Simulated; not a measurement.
# GeH (hydrogen-terminated (001) film, symmetric dihydride, 4 layers): band gap by G0W0 on PBEsol, part 2 of 2

How far does one-shot GW move the PBEsol gap of GeH (hydrogen-terminated (001) film, symmetric dihydride, 4 layers)?

PBEsol, then G0W0 on it, plane waves, PAW. Known limits of the many-body steps: finite bands, screening cutoff and k mesh; no spin-orbit coupling in G0W0.

So far. Step 2 (Bands along the symmetry lines): Over mesh and path the gap is 1.891 eV, direct, at k = Γ. The program's warnings for this run: xc potential rough in thin density. Step 3 (One-shot GW): Over 6 of 9 irreducible mesh points the G0W0 gap is 2.923 eV, direct, at k = Γ. The PBEsol gap of this run on the mesh is 1.887 eV.

## 4. Spin-orbit coupling

This run has two-component orbitals with spin-orbit coupling.

This step: DFT, PBEsol with spin-orbit coupling, plane waves, PAW; PAW set soft_1.

Contents of input.yaml:

```yaml
crystal:
  lattice:
    - [4.000810168, 0.0, 0.0]
    - [0.0, 4.000810168, 0.0]
    - [0.0, 0.0, 35.3]
  atoms:
    - { symbol: Ge, position: [0.0, 0.0, 0.4410317727] }
    - { symbol: Ge, position: [1.0, 0.5, 0.4800650384] }
    - { symbol: Ge, position: [0.5, 0.5, 0.5199349616] }
    - { symbol: Ge, position: [0.5, 1.0, 0.5589682273] }
    - { symbol: H, position: [0.3043042595, 1.0, 0.4145219567] }
    - { symbol: H, position: [0.6956957405, 1.0, 0.4145219567] }
    - { symbol: H, position: [0.1956957405, 1.0, 0.5854780433] }
    - { symbol: H, position: [0.8043042595, 0.0, 0.5854780433] }
  periodic: [true, true, false]
kpoints:
  mp_grid: { grid: [6, 6, 1] }
  band_path:
    path: [[0.0, 0.0, 0.0], [0.5, 0.0, 0.0], [0.5, 0.5, 0.0], [0.0, 0.5, 0.0]]
    npoints: 1
hamiltonian:
  xc: pbesol
  pseudopotentials: { kind: paw_fr, paw: { folder: soft_1 }, xc_functional: pbe }
scf:
  occupations: { method: fixed }
  n_extra_bands: 12
magnetization:
  noncollinear: true
  spin_orbit: true
output:
  eigenvalues: true
```

The run is started by

```
$ dft run input.yaml --threads 3 --pin off --max-ram 92160MiB --backend cuda --events-out ev --progress --plain --runs-dir out --devices 1 --max-vram 13GiB
```

Numbers of over 12 decimals in the logs are rounded to 6 here.

Output:

```text
[...]
GPUs: using 1 of 1 available (devices: 1).
[...]
non-collinear run that drives no moment, with spin-orbit: no starting moment large enough to seed its density (crystal.atoms[].spin), no starting occupations that ask for one, no magnetisation constraint and no magnetic field, so the semilocal B_xc is pinned to zero
[...]
GPU FFT provider: cuFFT
GPU libraries: cuBLAS 13.8.2, cuFFT 12.4.0, cuSOLVER 12.3.4
Crystal: 8 atoms, lattice volume = 565.029 Å³
Basis set: ecut = 420 eV, 11037 PW (Γ)
Bands: 72, of which v1, the nominal top of the filled ones, is band 60 counted from 1 (59 counted from 0)
Symmetry: 8 space group operations + 8 with time reversal
[...]
k-points: 16 of 36
Projection manifold: j_resolved (fully-relativistic pseudo-atomic orbitals)
[...]
GPU buffer pool allocated for 174960 grid points (all kernels)
[...]
SCF iter   1: F=—  HF=-17076.682429 eV  |F-HF|=—  |Δ(HF+E_count)|=         —  Δρ=2.63e-2  dr2=3.35e0  dr2_m=0.00e0 (ungated)  ethr=3.10e-3  |M|=0.00e0 ∫|m|=0.00e0 μB  |m|>n=0.0e0 m-floor=0.0e0 τ_xc=0.0e0  β_m=0.30  ⟨swp⟩=6.0  Hψ=2583  notcnv=0  defer=124
[...]
spin=Noncollinear: Resta preconditioning applied to the charge; magnetization (m_x, m_y, m_z) channels mix plain (no charge-response kernel on spin).
SCF iter   2: F=—  HF=-17076.078231 eV  |F-HF|=—  |Δ(HF+E_count)|=   6.04e-1  Δρ=1.70e-2  dr2=1.41e0  dr2_m=0.00e0 (ungated)  ethr=3.10e-3  |M|=0.00e0 ∫|m|=0.00e0 μB  |m|>n=0.0e0 m-floor=0.0e0 τ_xc=0.0e0  β_m=0.57  ⟨swp⟩=2.2  Hψ=711  notcnv=0  defer=120
[...]
SCF iter   8: F=-17075.684909 eV  HF=-17075.684909 eV  |F-HF|=8.05e-8  |Δ(HF+E_count)|=   2.36e-7  Δρ=4.55e-6  dr2=7.70e-8  dr2_m=0.00e0 (ungated)  ethr=1.67e-10  |M|=0.00e0 ∫|m|=0.00e0 μB  |m|>n=0.0e0 m-floor=0.0e0 τ_xc=0.0e0  ⟨swp⟩=22.5  Hψ=4379  notcnv=0
SCF 1 converged in 8 iterations: F = -17075.684909 eV  dr2 = 7.70e-8
[...]
concurrent solve slots: 2 of 3 are kept, ahead of what memory takes: no pass of the eigensolver takes more rounds on 2
[...]
SCF converged after 8 iterations
Magnetization: |M| = 0.0000 μB,  M = (+0.0000, +0.0000, +0.0000) μB
Absolute magnetization: 0.0000 μB (∫|m|)
  site 0: m = (+0.0000, +0.0000, +0.0000) μB, |m| = 0.0000 μB  (R = 0.63 Å)
  site 1: m = (+0.0000, +0.0000, +0.0000) μB, |m| = 0.0000 μB  (R = 1.00 Å)
  site 2: m = (+0.0000, +0.0000, +0.0000) μB, |m| = 0.0000 μB  (R = 1.00 Å)
  site 3: m = (+0.0000, +0.0000, +0.0000) μB, |m| = 0.0000 μB  (R = 0.63 Å)
  site 4: m = (+0.0000, +0.0000, +0.0000) μB, |m| = 0.0000 μB  (R = 0.63 Å)
  site 5: m = (+0.0000, +0.0000, +0.0000) μB, |m| = 0.0000 μB  (R = 0.63 Å)
  site 6: m = (+0.0000, +0.0000, +0.0000) μB, |m| = 0.0000 μB  (R = 0.63 Å)
  site 7: m = (+0.0000, +0.0000, +0.0000) μB, |m| = 0.0000 μB  (R = 0.63 Å)
Free energy (F): -17075.684909 eV
[...]
Internal energy: -17075.684909 eV  (E = F + TS)
E sigma→0 (E₀):  -17075.684909 eV
Fermi energy:    -5.002573 eV
[...]
--- Band table (eV; the first three rows and the last of 16) ---
  k-point 0: bands = [... 56 lower, -5.1448, -5.1448, -5.0026, -5.0026, -3.1761, -3.1761, -3.0213, -3.0213, ... 8 higher]
  k-point 1: bands = [... 56 lower, -6.2059, -6.2059, -5.1266, -5.1266, -2.9549, -2.9549, -1.7918, -1.7918, ... 8 higher]
  k-point 2: bands = [... 56 lower, -6.4206, -6.4206, -5.3403, -5.3403, -2.9690, -2.9690, -2.3119, -2.3119, ... 8 higher]
  k-point 15: bands = [... 56 lower, -7.4696, -7.4696, -7.4696, -7.4696, -2.1137, -2.1137, -2.1137, -2.1137, ... 8 higher]
  ° read free of the cell's end (the report's vacuum.weakly_bound_levels)
```

Run time: 11 s. Hardware: 1 × NVIDIA H100 80GB HBM3 (shared by 6 runs) with 3 threads of AMD EPYC 7R13 (Zen 3), shared host; peak memory 1.1 GiB.

Numbers from this step:

```yaml
gap: 1.827 eV
valence_top_at: Γ
conduction_bottom_at: Γ
least_direct_gap: 1.827 eV
cell_height: 35.30 Å
thickness_between_outer_atoms: 6.035 Å
ionisation_potential_top_face: 5.003 eV
electron_affinity_top_face: 3.176 eV
```

Over mesh and listed points the gap is 1.827 eV, direct, at k = Γ. PBEsol+SOC against PBEsol: 1.827 − 1.891 = −0.064 eV, with the same mesh, set of files (read in its fully relativistic form for the spin-orbit run) and cutoff, and both edges at the same k points. The spin-orbit run sees mesh and listed points alone, so its gap is an upper bound: the coupling can move an edge off these points, and the change over the zone, its sign included where it is small, is not known.

## 5. The runs together

Each gap is the least one over the points named; times are wall times on shared hosts, not benchmarks. A G0W0 time includes the run's own self-consistent start. Runs with listed points see these and the mesh alone, so an edge that moves elsewhere is missed. Rows marked * are further runs, not shown as steps, whose inputs differ from the G0W0 step on the same start in the columns given; solver thresholds can differ too.

```tsv
level	mesh	files, cutoff	bands summed, screening	points	gap (eV)	valence top	conduction bottom	least direct gap (eV)	time
PBEsol	6×6×1	soft_1 PAW, 420 eV	-	mesh and path	1.891	Γ	Γ	1.891	19 s
PBEsol+SOC	6×6×1	soft_1 PAW, 420 eV	-	mesh and listed points	1.827	Γ	Γ	1.827	11 s
G0W0@PBEsol*	4×4×1	soft_1 PAW, 420 eV	366, 41 eV	6 of 9 irreducible mesh points	2.765	Γ	Γ	2.765	28 s
G0W0@PBEsol	4×4×1	soft_1 PAW, 420 eV	863, 75 eV	6 of 9 irreducible mesh points	2.923	Γ	Γ	2.923	40 s
```

## 6. Results

| Quantity | Value |
| --- | --- |
| PBEsol gap over mesh and path | 1.891 eV, direct, at k = Γ |
| G0W0@PBEsol gap over 6 of 9 irreducible mesh points | 2.923 eV, direct, at k = Γ |
| PBEsol+SOC gap over mesh and listed points | 1.827 eV |
| GW settings | 4×4×1 mesh, 833 empty bands, screening to 75 eV, PAW set soft_1 files |
| known limits | finite bands, screening cutoff and k mesh; no spin-orbit coupling in G0W0 |

**Reading.** Over 6 of 9 irreducible mesh points the G0W0 gap is 2.923 eV, direct, at k = Γ. The PBEsol gap of this run on the mesh is 1.887 eV. Other states bound it: the two that bound the G0W0 gap lie 2.052 eV apart in PBEsol, so state for state the correction is 2.923 − 2.052 = +0.871 eV, while gap against gap it is 2.923 − 1.887 = +1.036 eV. The valence state moves by −5.540 − (−5.053) = −0.487 eV and the conduction state by −2.617 − (−3.001) = +0.384 eV, on the run's own scale; with 366 bands the edge states move by −0.161 and +0.551 eV, so the split between the edges depends on the bands and cutoff. Both edges that PBEsol shows over mesh and path lie at k points where levels were corrected. Levels at other points were not corrected, so a lower G0W0 gap elsewhere in the zone is not ruled out. From 366 bands and 41 eV to 863 bands and 75 eV the gap moves by 2.923 − 2.765 = +0.158 eV; bands and screening cutoff rise together, so their parts are not told apart. Two runs can't test a law of convergence, so the limit is not known. PBEsol+SOC against PBEsol: 1.827 − 1.891 = −0.064 eV, with the same mesh, set of files (read in its fully relativistic form for the spin-orbit run) and cutoff, and both edges at the same k points. The spin-orbit run sees mesh and listed points alone, so its gap is an upper bound: the coupling can move an edge off these points, and the change over the zone, its sign included where it is small, is not known. What spin-orbit coupling does to the G0W0 levels was not computed, so no sum with the G0W0 gap is formed. The G0W0 runs are scalar-relativistic. No pair of G0W0 runs that differ in the mesh alone is shown (4×4×1 is a supercell whose nearest images lie 16 Å apart), so the error from the mesh is not known here. G0W0 is shown with one set of atomic data (soft_1 PAW), so the error from the files is not known here.

[Paths, hosts, dates, memory and timing lines, banners, echoed tables and standing remarks are left out of the program output.]

[Logs are printed without paths, hosts, clocks, repeated set-up lines and the standing remarks that a program may print on its own settings, such as how far it seeks lower states.]

[Runs of the session that timed out or met a known fault of the program may be left out.]

[Cells called generated may have been cut or substituted from an entry of the Crystallography Open Database or the Materials Project.]

[Hosts, paths, dates, database ids (printed as entryN), source tags and the programs' standing remarks are cut or masked in the printed files.]
